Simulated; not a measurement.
# Simulated STM of Rh(311), part 2 of 3

Wanted: filled- and empty-state images of Rh(311).

Plane-wave DFT, PBE, built-in PAW (the session's first sound run).

So far, work function, upper face (eV): step 2 (relaxing the slab) 4.81.

## (3) Images and spectra

This step: plane-wave DFT, PBE, built-in PAW; Tersoff-Hamann images.

In the Tersoff-Hamann model the current follows the density of the states between the Fermi level and the bias, at the tip's place. That density is a faint tail, so the mesh is dense, empty bands are added and converged tightly, and narrow windows give the spectrum.

The input, input.yaml:

```yaml
crystal:
  lattice:
    - [2.68700577, -1.5e-09, 0.0]
    - [-1.3435028825, 4.4558949708, 0.0]
    - [0.0, 0.0, 25.0202017658]
  atoms:
    - { symbol: Rh, position: [0.81818182, 0.63636364, 0.3397254778] }
    - { symbol: Rh, position: [0.09090909, 0.18181818, 0.3855181984] }
    - { symbol: Rh, position: [0.3644806649, 0.7285387872, 0.4302072152] }
    - { symbol: Rh, position: [0.6367896856, 0.2728991673, 0.4779587414] }
    - { symbol: Rh, position: [0.9081006107, 0.8153545636, 0.5226956907] }
    - { symbol: Rh, position: [0.178773939, 0.3573186858, 0.5686234566] }
    - { symbol: Rh, position: [0.455191581, 0.9088833482, 0.6181579508] }
    - { symbol: Rh, position: [0.7279292947, 0.455024445, 0.6572451868] }
kpoints:
  mp_grid: { grid: [24, 14, 1] }
hamiltonian:
  xc: pbe
scf:
  occupations: { method: fermi_dirac, width: 0.05 }
  convergence: { dr2_threshold: 1.0e-09 }
  n_extra_bands: 18
efield:
  axis: 3
  dipole_correction: true
  ramp_position: 0.97
  ramp_width: 0.06
output:
  band_densities:
    - { e_range: [-0.1, 0] }
    - { e_range: [-0.5, 0] }
    - { e_range: [-1.0, 0] }
    - { e_range: [0, 0.1] }
    - { e_range: [0, 0.5] }
    - { e_range: [0, 1.0] }
    - { e_range: [-2.0, -1.8] }
    - { e_range: [-1.8, -1.6] }
    - { e_range: [-1.6, -1.4] }
    - { e_range: [-1.4, -1.2] }
    - { e_range: [-1.2, -1.0] }
    - { e_range: [-1.0, -0.8] }
    - { e_range: [-0.8, -0.6] }
    - { e_range: [-0.6, -0.4] }
    - { e_range: [-0.4, -0.2] }
    - { e_range: [-0.2, 0.0] }
    - { e_range: [0.0, 0.2] }
    - { e_range: [0.2, 0.4] }
    - { e_range: [0.4, 0.6] }
    - { e_range: [0.6, 0.8] }
    - { e_range: [0.8, 1.0] }
    - { e_range: [1.0, 1.2] }
    - { e_range: [1.2, 1.4] }
    - { e_range: [1.4, 1.6] }
    - { e_range: [1.6, 1.8] }
    - { e_range: [1.8, 2.0] }
  band_residual_tolerance: 0.0001
  dos: { projected: true, e_range: [-5, 4] }
  write_potential: true
  write_density: true
  volumetric_format: npy
```

On the command line:

```
> dft run input.yaml --threads 4 --pin off --max-ram 6144MiB --backend cpu --events-out ev --progress --plain --runs-dir out
```

Numbers of over 12 decimals in the logs are rounded to 6 here.

The program printed:

```text
[...]
Crystal: 8 atoms, lattice volume = 299.567 Å³
Basis set: ecut = 420 eV, 5881 PW (Γ)
Bands: 86, of which v1, the nominal top of the filled ones, is band 68 counted from 1 (67 counted from 0)
Symmetry: 1 space group operations
[...]
k-points: 170 of 336 (time reversal used)
[...]
SCF iter   1: F=—  HF=-51219.476008 eV  |F-HF|=—  |Δ(HF+E_count)|=         —  Δρ=8.34e-3  dr2=8.84e-1  ethr=1.77e-3  p=-0.010 e·Å  D=-6.20e-3 V/Å  ΔV_dip=0.16 eV  dr2_dipole=9.07e-4  V_vac-E_F(+/−)=4.68/4.52 eV  ⟨swp⟩=8.1  Hψ=68168  notcnv=0  defer=485
[...]
SCF iter  11: F=-51219.457508 eV  HF=-51219.457508 eV  |F-HF|=2.04e-10  |Δ(HF+E_count)|=   5.44e-9  Δρ=2.17e-7  dr2=1.42e-10  ethr=1.00e-12  p=-0.007 e·Å  D=-4.29e-3 V/Å  ΔV_dip=0.11 eV  dr2_dipole=1.77e-16  V_vac-E_F(+/−)=4.82/4.71 eV  ⟨swp⟩=19.1  Hψ=54036  notcnv=0
SCF 1 converged in 11 iterations: F = -51219.457508 eV  dr2 = 1.42e-10
[...]
NSCF: frozen V_eff on 19 k-points
efield: sawtooth ramp at fractional position 0.9700 (kept from the solve that this one continues, or follows in the run), width 0.0600; the density the first Hamiltonian is built on has a dipole p = -0.007 e·Å; the dipole correction subtracts the counter field D = -4.29e-3 V/Å, which shifts the + side's vacuum level by +0.11 eV against the − side's; the planar-averaged density in the ramp window peaks in size at 3.1e-6 e/Å³
WARN: The output density's exchange-correlation potential varies sharply where the density is thin. Do not read a vacuum level from v_tot or v_xc, or from such a field of the output density. On a cell that repeats whose density bears no net charge and no dipole along the vacuum's axis use v_es (v_loc + v_h of the components); under efield.dipole_correction with no amplitude use v_es + v_field, which holds any externa [...]
SCF converged after 11 iterations
Free energy (F): -51219.457508 eV
[...]
Internal energy: -51219.350609 eV  (E = F + TS)
E sigma→0 (E₀):  -51219.404059 eV
Entropy (-TS):   -0.106899 eV (-13.362 meV/atom)
Fermi energy:    5.187517 eV
Dipole field:    D = -0.004290 V/Å  (p = -0.007102 e·Å, saw-weighted, corrected)
Work function:   Φ+ = 4.8218 eV   Φ− = 4.7145 eV
[...]
--- Band table (eV; the first three rows and the last of 170) ---
  k-point 0: bands = [... 64 lower, 4.3559, 4.3763, 4.4293, 4.7495, 5.0308, 5.3068, 5.3293, 5.6286, ... 14 higher]
  k-point 1: bands = [... 64 lower, 4.3180, 4.3876, 4.4666, 4.7880, 4.9950, 5.2182, 5.3567, 5.6619, ... 14 higher]
  k-point 2: bands = [... 64 lower, 4.4088, 4.4144, 4.5144, 4.8658, 4.9094, 5.1266, 5.3441, 5.6526, ... 14 higher]
  k-point 169: bands = [... 64 lower, 5.4267, 5.5293, 5.6068, 5.6576, 5.7700, 5.8721, 6.1284, 6.2303, ... 14 higher]
--- Band densities, each state counted as filled ---
  window                                       electrons  max residual (eV)  cut levels
  e_range: [-0.1, 0]                            1.339286             5.2e-6           0
  e_range: [-0.5, 0]                            7.000000             5.2e-6           0
  e_range: [-1, 0]                             13.541667             5.2e-6           0
  e_range: [0, 0.1]                             1.250000             2.1e-5           0
  e_range: [0, 0.5]                             6.940476             4.4e-5           0
  e_range: [0, 1]                              12.375000             5.0e-5           0
  e_range: [-2, -1.8]                           2.327381             2.9e-6           0
  e_range: [-1.8, -1.6]                         2.738095             3.0e-6           0
  e_range: [-1.6, -1.4]                         2.232143             2.9e-6           0
  e_range: [-1.4, -1.2]                         2.571429             3.1e-6           0
  e_range: [-1.2, -1]                           2.351190             3.2e-6           0
  e_range: [-1, -0.8]                           2.845238             3.2e-6           0
  e_range: [-0.8, -0.6]                         2.517857             3.1e-6           0
  e_range: [-0.6, -0.4]                         2.553571             3.1e-6           0
  e_range: [-0.4, -0.2]                         2.964286             3.2e-6           0
  e_range: [-0.2, 0]                            2.660714             5.2e-6           0
  e_range: [0, 0.2]                             2.553571             3.0e-5           0
  e_range: [0.2, 0.4]                           3.011905             3.7e-5           0
  e_range: [0.4, 0.6]                           3.119048             5.0e-5           0
  e_range: [0.6, 0.8]                           2.494048             4.9e-5           0
  e_range: [0.8, 1]                             1.196429             3.1e-5           0
  e_range: [1, 1.2]                             0.595238             4.1e-5           0
  e_range: [1.2, 1.4]                           0.369048             2.5e-5           0
  e_range: [1.4, 1.6]                           0.458333             3.5e-5           0
  e_range: [1.6, 1.8]                           0.428571             3.4e-5           0
  e_range: [1.8, 2]                             0.446429             3.4e-5           0
```

Run time: 4 min. Hardware: 4 threads of Arm Neoverse V1, shared host; peak memory 4 GiB; 16 min of CPU time.

This step gave:

* energy at zero smearing: -51219.4041 eV
* work function, upper face: 4.822 eV
* work function, lower face: 4.714 eV
* dipole along the normal: -0.007102 e·Å
* decay constant at -0.1 V: 1.195 Å⁻¹
* decay constant at -0.5 V: 1.239 Å⁻¹
* decay constant at -1 V: 1.242 Å⁻¹
* decay constant at +0.1 V: 1.163 Å⁻¹
* decay constant at +0.5 V: 1.146 Å⁻¹
* decay constant at +1 V: 1.108 Å⁻¹
* step between the vacuum levels: 0.1073 eV

Tip height over the top atom over a1 and a2. Constant current at the density 2.119e-05 e/Å^3, sample bias +0.5 V.

Ten even steps from '0' (3.78 Å) to '9' (4.14 Å):
```
000000000000000000
110000000000000111
222222222222222222
444444333444444444
666655555566666666
777777777777778887
888888888889999999
999999999999999999
999999999999999999
999999999999999999
888888888888888888
777777777777777777
555555555555555555
333333333333333333
111111112222111111
000000000000000000
```
Columns: a1 from 0 to 0.944; rows upwards: a2 from 0 to 0.938.

Tip height over the top atom over a1 and a2. Constant current at the density 9.095e-05 e/Å^3, sample bias -0.1 V.

Ten even steps from '0' (2.07 Å) to '9' (2.71 Å):
```
000000111111000000
111111111111111111
322222222222223333
444444444444445555
666655555666666666
777777777777888888
888888888888999998
998888889999999999
999989999999999999
998888999999999999
888888889999999988
777777788888888877
655666667777777666
444444555555555444
222223333333333222
000111122222111100
```
Columns: a1 from 0 to 0.944; rows upwards: a2 from 0 to 0.938.

Tip height over the top atom over a1 and a2. Constant current at the density 1.456e-05 e/Å^3, sample bias -0.5 V.

Ten even steps from '0' (3.77 Å) to '9' (4.14 Å):
```
000000000000000000
000000000000000000
222222222222222222
444444444444444444
666555555566666666
777777777777777777
888888888888888888
999999999999999999
999999999999999999
999999999999999999
888888888899999888
777777777778877777
555555666666666665
333344444444444444
112222222222222222
000000111111100000
```
Columns: a1 from 0 to 0.944; rows upwards: a2 from 0 to 0.938.

Tip height over the top atom over a1 and a2. Constant current at the density 1.031e-03 e/Å^3, sample bias -1 V.

Ten even steps from '0' (2.06 Å) to '9' (2.73 Å):
```
000000000000000000
111111111111111111
222222222222222222
444444444444444444
666655555666666666
777777777777788887
888888888888999998
998888889999999999
999888999999999999
988888899999999999
888888888999999888
776677777888888777
555555666666666665
333344445555544443
111122233333322221
000001111111110000
```
Columns: a1 from 0 to 0.944; rows upwards: a2 from 0 to 0.938.

Density over a1 and a2. Constant height 4 Å over the top atom, sample bias -1 V.

Ten even steps from '_' (1.73 × 1e-5 e/Å³) to '@' (3.52 × 1e-5 e/Å³):
```
____________________________________
____________________________________
....................................
----::::::::::::::::::::------------
====================================
************************************
%%%%%%##########%%%%%%%%%%%%%%%%%%%%
@@@@@@%%%%%%%%@@@@@@@@@@@@@@@@@@@@@@
@@@@@@@@@@@@@@@@@@@@@@@@@@@@@@@@@@@@
@@%%%%%%%%%%%%@@@@@@@@@@@@@@@@@@@@@@
################%%%%%%%%%%%%%%%%%%##
****++******************************
====================================
::::::::::::::::::::::::::::::::::::
....................................
____________________________________
```
Columns: a1 from 0 to 0.944; rows upwards: a2 from 0 to 0.938.

Local density of states 4 A over the top atom against energy, zero at the Fermi level; values in e/(Å³ eV):

```csv
energy (eV),mean over the cell,over Rh (atom 8)
-1.90,3.6e-6,4.9e-6
-1.70,5.4e-6,7.0e-6
-1.50,5.7e-6,6.1e-6
-1.30,9.7e-6,1.1e-5
-1.10,1.1e-5,1.4e-5
-0.90,2.0e-5,2.4e-5
-0.70,2.1e-5,2.6e-5
-0.50,3.0e-5,4.2e-5
-0.30,3.2e-5,4.7e-5
-0.10,2.6e-5,3.6e-5
-0.05,2.5e-5,3.2e-5
0.05,3.7e-5,5.0e-5
0.10,3.1e-5,4.2e-5
0.30,4.4e-5,6.5e-5
0.50,5.4e-5,7.3e-5
0.70,7.8e-5,1.0e-4
0.90,2.7e-5,3.7e-5
1.10,7.5e-5,9.4e-5
1.30,6.0e-5,7.3e-5
1.50,4.4e-5,5.8e-5
1.70,7.4e-5,9.2e-5
1.90,4.0e-5,5.2e-5
```

States from -0.1 to 0 eV. Planar mean of the window's density against height over the top atom:

```csv
height over the top atom (Å),planar mean of the window's density (e/Å³)
1.50,0.00104
1.75,5.7e-4
2.00,3.1e-4
2.25,1.7e-4
2.50,9.1e-5
2.75,5.0e-5
3.00,2.7e-5
3.25,1.5e-5
3.50,8.2e-6
3.75,4.5e-6
4.00,2.5e-6
4.25,1.4e-6
4.50,7.6e-7
4.75,4.2e-7
5.00,2.3e-7
5.25,1.3e-7
5.50,7.0e-8
5.75,3.9e-8
6.00,2.1e-8
6.25,1.2e-8
6.50,6.6e-9
6.75,3.6e-9
7.00,2.0e-9
```

Projected DOS per atom over height of the atomic layer and energy from the Fermi level. Layers: Rh Rh Rh Rh Rh Rh Rh Rh from below.

Ten even steps from '_' (0.15 states/eV) to '@' (2.51 states/eV), each cell a mean:
```
________________
________________
________________
________________
________________
________________
________________
----::::::::----
##**########**##
##**++++**++****
@@##======++##@@
@@++++==++++**##
##++====++==++##
%%++++====++++##
@@++========**@@
##************%%
##%%**@@%%******
++++++++**==**++
==**++++++==****
::++======++====
--++**====**++--
::++%%++++##++--
```
Columns: height of the atomic layer (Å) from 8.5 to 16.4 (not evenly spaced); rows upwards: energy from the Fermi level (eV) from -4.97 to 3.92.

Band density in the ca plane at fractional y = 0.182, with atoms of Rh within 0.2 Å of it.

Ten steps, logarithmic in the rise over the least value, from '0' (0.00 × 1e-2 Å⁻³) to '9' (9.61 × 1e-2 Å⁻³), each cell a mean:
```
00000012357887523555312454321122321100000000
00000011234665324787521233222223332100000000
00000001122332125898631111222233432100000000
00000001122332125898631111232233432100000000
00000011234665324787521233222223322100000000
00000012357887523554312455321122221100000000
00000012468999731222102465421122221000000000
00000012468999731222102465421122221000000000
```
Columns run along c (16.0 Å, from fractional 0.22 to 0.86 of the cell), rows up along a (2.7 Å). Atoms in or near the plane, at fractional coordinates: Rh at (0.39, 0.09).

Band density in the ca plane at fractional y = 0.182, with atoms of Rh within 0.2 Å of it.

Ten steps, logarithmic in the rise over the least value, from '0' (0.00 Å⁻³) to '9' (0.53 Å⁻³), each cell a mean:
```
00000011357887522454312454321122221100000000
00000001234665324776421233222223332100000000
00000001122332125787631112222233432100000000
00000001122332125787631112222233432100000000
00000001235665324776422333222223332100000000
00000012357887522454212454321122221100000000
00000012468999731222112565431112221000000000
00000012468999731222112565431112221000000000
```
Columns run along c (16.0 Å, from fractional 0.22 to 0.86 of the cell), rows up along a (2.7 Å). Atoms in or near the plane, at fractional coordinates: Rh at (0.39, 0.09).

Band density in the ca plane at fractional y = 0.182, with atoms of Rh within 0.2 Å of it.

Ten steps, logarithmic in the rise over the least value, from '0' (0.00 × 1e-1 Å⁻³) to '9' (9.48 × 1e-1 Å⁻³), each cell a mean:
```
00000012357887523554323455422223221100000000
00000011235665324786532333322233322100000000
00000011223332125788631122222333332100000000
00000011223332125888631122222333332100000000
00000011235665324786532343322233322100000000
00000012357887523554323455422222221100000000
00000012468999731232113565431122221000000000
00000012468999731222113565431122221000000000
```
Columns run along c (16.0 Å, from fractional 0.22 to 0.86 of the cell), rows up along a (2.7 Å). Atoms in or near the plane, at fractional coordinates: Rh at (0.39, 0.09).

By hand: a state at energy E under a flat barrier decays with κ = 0.512 √(barrier in eV) Å⁻¹. For the window at +0.1 V the mean barrier is 4.82 − (+0.05) = 4.77 eV, so κ = 1.12 Å⁻¹ for states at the zone centre; the fit gives 1.16 Å⁻¹. It is larger, as for states with momentum along the surface, which decay faster.

Over the biases and setpoints the corrugation runs from 0.26 to 0.86 Å.

(Part 2 of 3 ends here.)

[Logs are printed without paths, hosts, clocks, repeated set-up lines and the standing remarks that a program may print on its own settings, such as how far it seeks lower states.]

[Hosts, paths, dates, database ids (printed as entryN), source tags and the programs' standing remarks are cut or masked in the printed files.]
